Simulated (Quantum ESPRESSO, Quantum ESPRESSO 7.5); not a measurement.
# 1T-HfS2, 1 layer, stepped through biaxial strain

Aim: how the results for 1T-HfS2, 1 layer change with biaxial strain.

Method: plane-wave DFT, PBE, GBRV ultrasoft pseudopotentials, in Quantum ESPRESSO 7.5.

This is a report of a sequence of runs, with most program output left out.

## (1) The structure

The cell holds 3 atoms: 2 S and 1 Hf. Cell: a = 3.640 Å, b = 3.640 Å, c = 18.212 Å, α = 90.0°, β = 90.0°, γ = 120.0°. It derives from HfS2. Vacuum lies along c.

Set-up: Cell and atoms are first relaxed; each strained cell is then held and the atoms relax in it. A periodic run with 15 Å of vacuum in the starting cell gives the vacuum levels, and bands follow along a path.

Members -2, -1, 0, 1 and 2 took the same steps and show in the table alone.

## (2) Variable-cell relaxation of the reference

What the set-up leaves free in this member is relaxed.

ref.relax.in

```
&control
  prefix = 'ref.relax'
  outdir = './out'
  pseudo_dir = './pseudo'
  nstep = 80
  forc_conv_thr = 0.0004
  calculation = 'vc-relax'
  etot_conv_thr = 1e-06
/
&system
  ibrav = 0
  nat = 3
  ntyp = 2
  ecutwfc = 50
  ecutrho = 250
  occupations = 'smearing'
  smearing = 'fd'
  degauss = 0.004
/
&electrons
  conv_thr = 1e-09
  mixing_beta = 0.4
  electron_maxstep = 120
  mixing_mode = 'plain'
/
&ions
/
&cell
  cell_dofree = '2Dxy'
  press_conv_thr = 0.3
/
ATOMIC_SPECIES
  S   32.0600  s_pbe_v1.4.uspp.F.UPF
  Hf  178.4900  hf_pbe_v1.uspp.F.UPF
CELL_PARAMETERS angstrom
  3.64000000000000 0.00000000000000 0.00000000000000
  -1.82000000000000 3.15233246977536 0.00000000000000
  0.00000000000000 0.00000000000000 18.21215919074174
ATOMIC_POSITIONS crystal
  S   0.666666666700 0.333333333300 0.411812785154
  Hf  0.000000000000 0.000000000000 0.500000000000
  S   0.333333333300 0.666666666700 0.588187214846
K_POINTS automatic
  12 12 1 0 0 0
```

The run is started by

```
OMP_NUM_THREADS=1 mpirun -n 4 pw.x -nk 4 -in ref.relax.in > ref.relax.out
```

Elapsed: 3.7 min, on 4 MPI ranks of Intel Xeon Platinum 8375C at 2.90GHz (Ice Lake), shared host; peak memory 1.1 GiB.

Step by step:

```
step  energy less that of the first step (eV)  largest force (eV/Å)  volume (Å³)
   1                                   0.0000                1.7017       208.98
   2                                  -0.1158                1.3121       207.82
   3                                  -0.2054                0.8574       206.68
   4                                  -0.2633                0.1322       205.35
   5                                  -0.2657                0.0386       205.60
   6                                  -0.2689                0.0352       206.49
   7                                  -0.2726                0.0723       208.00
   8                                  -0.2752                0.0549       210.21
   9                                  -0.2755                0.0206       210.59
  10                                  -0.2755                0.0017       210.59
  11                                  -0.2755                0.0000       210.56
  12                                  -0.2752                0.0006       210.56
```

| cell as run | before | after | change |
| --- | --- | --- | --- |
| a (Å) | 3.640 | 3.654 | +0.4 % |
| b (Å) | 3.640 | 3.654 | +0.4 % |

The atoms that moved most (Å, along periodic axes as changes of fractional coordinates times the final cell, across vacuum about the mean position):

| atom | dx | dy | dz | length |
| --- | --- | --- | --- | --- |
| S3 | 0.000 | 0.000 | -0.163 | 0.163 |
| S1 | 0.000 | 0.000 | 0.163 | 0.163 |

The relaxed structure:

```xyz
3
Lattice="3.6538 0.0000 0.0000 -1.8269 3.1643 0.0000 0.0000 0.0000 18.2122" Properties=species:S:1:pos:R:3
S     1.8269    1.0548    7.6630
Hf    0.0000    0.0000    9.1061
S     0.0000    2.1095   10.5492
```

 The last row is no step: it is a fresh SCF in the final cell with a new plane-wave basis, +0 meV from the row before.

This step gave:

| Property | Result |
| --- | --- |
| free energy | -2823.3379 eV |
| Fermi energy | -1.459 eV |

## (3) Relaxation with pw.x, -4 %

m0.relax.in

```
&control
  prefix = 'm0.relax'
  outdir = './out'
  pseudo_dir = './pseudo'
  nstep = 40
  forc_conv_thr = 0.0003
  calculation = 'relax'
  tstress = .true.
/
&system
  ibrav = 0
  nat = 3
  ntyp = 2
  ecutwfc = 50
  ecutrho = 250
  occupations = 'smearing'
  smearing = 'fd'
  degauss = 0.002
/
&electrons
  conv_thr = 1e-09
  mixing_beta = 0.4
  electron_maxstep = 120
  mixing_mode = 'plain'
/
&ions
/
ATOMIC_SPECIES
  S   32.0600  s_pbe_v1.4.uspp.F.UPF
  Hf  178.4900  hf_pbe_v1.uspp.F.UPF
CELL_PARAMETERS angstrom
  3.50763040320000 0.00000000000000 0.00000000000000
  -1.75381520160000 3.03769703616000 0.00000000000000
  0.00000000000000 0.00000000000000 18.21215919100000
ATOMIC_POSITIONS crystal
  S   0.666666666700 0.333333333300 0.420761194600
  Hf  0.000000000000 0.000000000000 0.500000000000
  S   0.333333333300 0.666666666700 0.579238805400
K_POINTS automatic
  12 12 1 0 0 0
```

The run is started by

```
OMP_NUM_THREADS=1 mpirun -n 4 pw.x -nk 4 -in m0.relax.in > m0.relax.out
```

Wall time 82 s (4 MPI ranks); peak memory 0.97 GiB.

The steps of the relaxation:

```
step  energy less that of the first step (eV)  largest force (eV/Å)
   1                                   0.0000                0.8994
   2                                  -0.0284                0.6369
   3                                  -0.0486                0.3549
   4                                  -0.0579                0.0081
   5                                  -0.0579                0.0002
```

The atoms that moved most (Å):

| atom | dx | dy | dz | length |
| --- | --- | --- | --- | --- |
| S1 | 0.000 | 0.000 | -0.065 | 0.065 |
| S3 | 0.000 | 0.000 | 0.065 | 0.065 |

The relaxed structure:

```
CELL_PARAMETERS angstrom
3.50763 0.00000 0.00000
-1.75382 3.03770 0.00000
0.00000 0.00000 18.21216
ATOMIC_POSITIONS crystal
S 0.66667 0.33333 0.41719
Hf 0.00000 0.00000 0.50000
S 0.33333 0.66667 0.58281
```

The relaxation lowers the energy by 19 meV an atom.

Numbers from this step:

```
free energy  : -2823.2229 eV
Fermi energy : -1.052 eV
```

## (4) Self-consistent run, -4 %

The self-consistent run of this member.

m0.scf.in

```
&control
  prefix = 'm0.scf'
  outdir = './out'
  pseudo_dir = './pseudo'
  calculation = 'scf'
  tprnfor = .true.
/
&system
  ibrav = 0
  nat = 3
  ntyp = 2
  ecutwfc = 40
  ecutrho = 200
  occupations = 'smearing'
  smearing = 'fd'
  degauss = 0.002
  nbnd = 16
/
&electrons
  conv_thr = 1e-09
  mixing_beta = 0.4
  electron_maxstep = 120
  mixing_mode = 'plain'
/
ATOMIC_SPECIES
  S   32.0600  s_pbe_v1.4.uspp.F.UPF
  Hf  178.4900  hf_pbe_v1.uspp.F.UPF
CELL_PARAMETERS angstrom
  3.50763040320000 0.00000000000000 0.00000000000000
  -1.75381520160000 3.03769703616000 0.00000000000000
  0.00000000000000 0.00000000000000 18.21215919100000
ATOMIC_POSITIONS crystal
  S   0.666666666700 0.333333333300 0.417186774200
  Hf  0.000000000000 0.000000000000 0.500000000000
  S   0.333333333300 0.666666666700 0.582813225800
K_POINTS automatic
  12 12 1 0 0 0
```

The run is started by

```
OMP_NUM_THREADS=1 mpirun -n 4 pw.x -nk 4 -in m0.scf.in > m0.scf.out
```

Wall time 16 s (4 MPI ranks); peak memory 0.57 GiB; 62 s of CPU time.

Read from the output:

- free energy: -2823.2133 eV
- Fermi energy: -1.057 eV
- valence top, on the run's zero: -1.454 eV
- conduction bottom, on the run's zero: -0.6437 eV
- gap by band count: 0.8105 eV

## (5) Potential by pp.x, -4 %

plot_num = 11 writes the bare and Hartree potential, from which vacuum levels or, in a crystal, the mean potential are read.

m0.pot.in

```
&inputpp
  prefix = 'm0.scf'
  outdir = './out'
  filplot = 'm0.pot.dat'
  plot_num = 11
/
```

The run is started by

```
OMP_NUM_THREADS=1 mpirun -n 4 pp.x -in m0.pot.in > m0.pot.out
```

It took 1.4 s on 4 MPI ranks; peak memory 0.14 GiB.

Read from the output:

| Item | Value |
| --- | --- |
| slope of the potential above | 3.38e-5 eV/Å |
| upper vacuum line continued to the top atoms, over the valence top | 6.092 eV |
| slope of the potential below | -2.22e-5 eV/Å |
| lower vacuum line continued to the bottom atoms, over the valence top | 6.092 eV |
| vacuum level at the upper face over the valence top of the mesh | 6.092 eV |
| vacuum level at the lower face over the valence top of the mesh | 6.092 eV |

Electrostatic potential energy of an electron; zero at the highest filled level of the SCF mesh. Potential energy, planar mean against z:

```
z (Å)  potential energy, planar mean (eV)
  0.0                                6.09
  0.5                                6.09
  1.0                                6.09
  1.5                                6.09
  2.0                                6.09
  2.5                                6.09
  3.0                                6.09
  3.5                                6.09
  4.0                                6.09
  4.5                                6.09
  5.0                                6.08
  5.5                                6.04
  6.0                                5.83
  6.5                                4.79
  7.0                              -0.216
  7.5                               -9.43
  8.0                               -7.60
  8.5                               -5.59
  9.0                               -5.71
  9.5                               -5.97
 10.0                               -5.69
 10.5                               -10.0
 11.0                               -4.67
 11.5                                3.54
 12.0                                5.57
 12.5                                5.99
 13.0                                6.07
 13.5                                6.09
 14.0                                6.09
 14.5                                6.09
 15.0                                6.09
 15.5                                6.09
 16.0                                6.09
 16.5                                6.09
 17.0                                6.09
 17.5                                6.09
 18.0                                6.09
```

## (6) Bands along a path, -4 %

Bands along a path place the edges.

m0.bands.in, as its differences from the input of step 4:

```diff
@@ -1,7 +1,6 @@
 &control
-  prefix = 'm0.scf'
+  prefix = 'm0.bands'
   outdir = './out'
   pseudo_dir = './pseudo'
-  calculation = 'scf'
-  tprnfor = .true.
+  calculation = 'bands'
 /
@@ -16,6 +15,6 @@
   degauss = 0.002
-  nbnd = 16
+  nbnd = 18
 /
 &electrons
-  conv_thr = 1e-09
+  conv_thr = 1e-07
   mixing_beta = 0.4
@@ -35,3 +34,7 @@
   S   0.333333333300 0.666666666700 0.582813225800
-K_POINTS automatic
-  12 12 1 0 0 0
+K_POINTS crystal_b
+4
+  0.0000000000 0.0000000000 0.0000000000 12
+  0.5000000000 0.0000000000 0.0000000000 12
+  0.3333333333 0.3333333333 0.0000000000 12
+  0.0000000000 0.0000000000 0.0000000000 1
```

The run is started by

```
cp -r out/m0.scf.save out/m0.bands.save
cp out/m0.scf.xml out/m0.bands.xml
OMP_NUM_THREADS=1 mpirun -n 4 pw.x -nk 4 -in m0.bands.in > m0.bands.out
```

Run time: 15 s. Hardware: 4 MPI ranks; peak memory 0.36 GiB; 58 s of CPU time.

Band numbers count within the set of bands kept for display. Electronic bands along the path, in eV, zero at the highest filled level of the SCF mesh; v1 is the highest filled band, c1 the lowest empty one:

| point | v4 | v3 | v2 | v1 | c1 | c2 | c3 | c4 |
| --- | --- | --- | --- | --- | --- | --- | --- | --- |
| Γ | -2.56 | -1.34 | 0.00 | 0.00 | 2.03 | 2.03 | 2.41 | 4.83 |
| halfway | -2.72 | -2.37 | -0.94 | -0.92 | 1.37 | 3.39 | 3.43 | 4.99 |
| M | -2.75 | -2.54 | -1.62 | -1.05 | 0.81 | 4.46 | 4.74 | 5.97 |
| halfway | -2.69 | -2.50 | -2.21 | -1.67 | 1.81 | 4.07 | 4.21 | 5.54 |
| K | -3.75 | -2.23 | -2.23 | -2.11 | 3.02 | 3.46 | 3.46 | 6.00 |
| halfway | -3.05 | -2.18 | -1.80 | -0.90 | 2.22 | 2.41 | 4.18 | 4.97 |
| Γ | -2.56 | -1.34 | 0.00 | 0.00 | 2.03 | 2.03 | 2.41 | 4.83 |

Along this path the valence top lies at Γ and the conduction bottom at M.

## (7) Relaxing the ions, -3 %

m1.relax.in

```
&control
  prefix = 'm1.relax'
  outdir = './out'
  pseudo_dir = './pseudo'
  nstep = 40
  forc_conv_thr = 0.0003
  calculation = 'relax'
  tstress = .true.
/
&system
  ibrav = 0
  nat = 3
  ntyp = 2
  ecutwfc = 50
  ecutrho = 250
  occupations = 'smearing'
  smearing = 'fd'
  degauss = 0.002
/
&electrons
  conv_thr = 1e-09
  mixing_beta = 0.4
  electron_maxstep = 120
  mixing_mode = 'plain'
/
&ions
/
ATOMIC_SPECIES
  S   32.0600  s_pbe_v1.4.uspp.F.UPF
  Hf  178.4900  hf_pbe_v1.uspp.F.UPF
CELL_PARAMETERS angstrom
  3.54416821990000 0.00000000000000 0.00000000000000
  -1.77208410995000 3.06933971362000 0.00000000000000
  0.00000000000000 0.00000000000000 18.21215919100000
ATOMIC_POSITIONS crystal
  S   0.666666666700 0.333333333300 0.420761194600
  Hf  0.000000000000 0.000000000000 0.500000000000
  S   0.333333333300 0.666666666700 0.579238805400
K_POINTS automatic
  12 12 1 0 0 0
```

The run is started by

```
OMP_NUM_THREADS=1 mpirun -n 4 pw.x -nk 4 -in m1.relax.in > m1.relax.out
```

The job ended after 84 s (4 MPI ranks; peak memory 0.94 GiB).

Step by step:

| step | energy less that of the first step (eV) | largest force (eV/Å) |
| --- | --- | --- |
| 1 | 0.0000 | 0.6513 |
| 2 | -0.0150 | 0.4703 |
| 3 | -0.0260 | 0.2743 |
| 4 | -0.0318 | 0.0052 |
| 5 | -0.0318 | 0.0000 |

The atoms that moved most (Å):

```
atom     dx     dy      dz  length
  S3  0.000  0.000   0.049   0.049
  S1  0.000  0.000  -0.049   0.049
```

The relaxed structure:

```
CELL_PARAMETERS angstrom
3.54417 0.00000 0.00000
-1.77208 3.06934 0.00000
0.00000 0.00000 18.21216
ATOMIC_POSITIONS crystal
S 0.66667 0.33333 0.41806
Hf 0.00000 0.00000 0.50000
S 0.33333 0.66667 0.58194
```

The relaxation lowers the energy by 11 meV an atom.

Numbers from this step:

```
free energy  : -2823.2754 eV
Fermi energy : -1.158 eV
```

## (8) Self-consistent run, -3 %

m1.scf.in

```
&control
  prefix = 'm1.scf'
  outdir = './out'
  pseudo_dir = './pseudo'
  calculation = 'scf'
  tprnfor = .true.
/
&system
  ibrav = 0
  nat = 3
  ntyp = 2
  ecutwfc = 40
  ecutrho = 200
  occupations = 'smearing'
  smearing = 'fd'
  degauss = 0.002
  nbnd = 16
/
&electrons
  conv_thr = 1e-09
  mixing_beta = 0.4
  electron_maxstep = 120
  mixing_mode = 'plain'
/
ATOMIC_SPECIES
  S   32.0600  s_pbe_v1.4.uspp.F.UPF
  Hf  178.4900  hf_pbe_v1.uspp.F.UPF
CELL_PARAMETERS angstrom
  3.54416821990000 0.00000000000000 0.00000000000000
  -1.77208410995000 3.06933971362000 0.00000000000000
  0.00000000000000 0.00000000000000 18.21215919100000
ATOMIC_POSITIONS crystal
  S   0.666666666700 0.333333333300 0.418060635200
  Hf  0.000000000000 0.000000000000 0.500000000000
  S   0.333333333300 0.666666666700 0.581939364800
K_POINTS automatic
  12 12 1 0 0 0
```

The run is started by

```
OMP_NUM_THREADS=1 mpirun -n 4 pw.x -nk 4 -in m1.scf.in > m1.scf.out
```

Wall time 15 s (4 MPI ranks); peak memory 0.58 GiB.

This step gave:

| Property | Result |
| --- | --- |
| free energy | -2823.2663 eV |
| Fermi energy | -1.161 eV |
| valence top, on the run's zero | -1.633 eV |
| conduction bottom, on the run's zero | -0.6730 eV |
| gap by band count | 0.9600 eV |

## (9) Relaxing the ions, 3 %

m7.relax.in

```
&control
  prefix = 'm7.relax'
  outdir = './out'
  pseudo_dir = './pseudo'
  nstep = 40
  forc_conv_thr = 0.0003
  calculation = 'relax'
  tstress = .true.
/
&system
  ibrav = 0
  nat = 3
  ntyp = 2
  ecutwfc = 50
  ecutrho = 250
  occupations = 'smearing'
  smearing = 'fd'
  degauss = 0.002
/
&electrons
  conv_thr = 1e-09
  mixing_beta = 0.4
  electron_maxstep = 120
  mixing_mode = 'plain'
/
&ions
/
ATOMIC_SPECIES
  S   32.0600  s_pbe_v1.4.uspp.F.UPF
  Hf  178.4900  hf_pbe_v1.uspp.F.UPF
CELL_PARAMETERS angstrom
  3.76339512010000 0.00000000000000 0.00000000000000
  -1.88169756005000 3.25919577838000 0.00000000000000
  0.00000000000000 0.00000000000000 18.21215919100000
ATOMIC_POSITIONS crystal
  S   0.666666666700 0.333333333300 0.420761194600
  Hf  0.000000000000 0.000000000000 0.500000000000
  S   0.333333333300 0.666666666700 0.579238805400
K_POINTS automatic
  12 12 1 0 0 0
```

The run is started by

```
OMP_NUM_THREADS=1 mpirun -n 4 pw.x -nk 4 -in m7.relax.in > m7.relax.out
```

Elapsed: 1.7 min, on 4 MPI ranks; peak memory 1.1 GiB; 6.9 min of CPU time.

(Continued in part 2 of 2.)

[Logs are printed without paths, hosts, clocks, repeated set-up lines and the standing remarks that a program may print on its own settings, such as how far it seeks lower states.]

[Hosts, paths, dates, database ids (printed as entryN), source tags and the programs' standing remarks are cut or masked in the printed files.]

[Maps of the electrostatic potential energy from the unnamed code leave out the sawtooth potential of an applied field or a dipole correction, so their vacuum need not be flat; planar profiles and work functions include it.]
